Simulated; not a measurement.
# Calculated records

```
! title: 5-layer 1T-PtS2 (AA) in a perpendicular field
! method: plane-wave DFT, PBE-D3(BJ), built-in PAW (and 2 further levels or steps)
! program: unnamed code
! settings of one run: cutoff 420 eV, 18×18×1 k-mesh, Fermi-Dirac occupations, smearing width 0.05 eV, 5 layers, stack 5-layer 1T-PtS2 (AA), PAW set soft 2
! cost: 11 runs, 20 min in all on 4 threads of Intel Xeon Platinum 8175M at 2.50GHz (Skylake/Cascade Lake), shared host (the runs of this entry)
! notes: The program’s warnings: xc potential rough in thin density. Semilocal functionals give gaps that are too small, and excitons are not included. Spin-orbit coupling is left out, which matters for the bands of elements this heavy.
! gap without field: 0.297 eV
! ionisation energy, upper face: 5.21 eV
! electron affinity, upper face: 4.92 eV
! equivalent conductor thickness, atoms held: 22.2 Å
! equivalent conductor thickness, atoms relaxed: 22.2 Å
CELL_PARAMETERS angstrom
3.57415 0.00000 0.00000
-1.78707 3.09530 0.00000
0.00000 0.00000 39.23364
ATOMIC_POSITIONS crystal
S 0.66667 0.33333 0.22939
Pt 0.00000 0.00000 0.26085
S 0.33333 0.66667 0.29148
S 0.66667 0.33333 0.34976
Pt 0.00000 0.00000 0.38064
S 0.33333 0.66667 0.41151
S 0.66667 0.33333 0.46912
Pt 0.00000 0.00000 0.50000
S 0.33333 0.66667 0.53088
S 0.66667 0.33333 0.58849
Pt 0.00000 0.00000 0.61936
S 0.33333 0.66667 0.65024
S 0.66667 0.33333 0.70852
Pt 0.00000 0.00000 0.73915
S 0.33333 0.66667 0.77061
```

[Logs are printed without paths, hosts, clocks, repeated set-up lines and the standing remarks that a program may print on its own settings, such as how far it seeks lower states.]

[Hosts, paths, dates, database ids (printed as entryN), source tags and the programs' standing remarks are cut or masked in the printed files.]

[Maps of the electrostatic potential energy from the program leave out the sawtooth potential of an applied field or a dipole correction, so their vacuum need not be flat; planar profiles and work functions include it.]
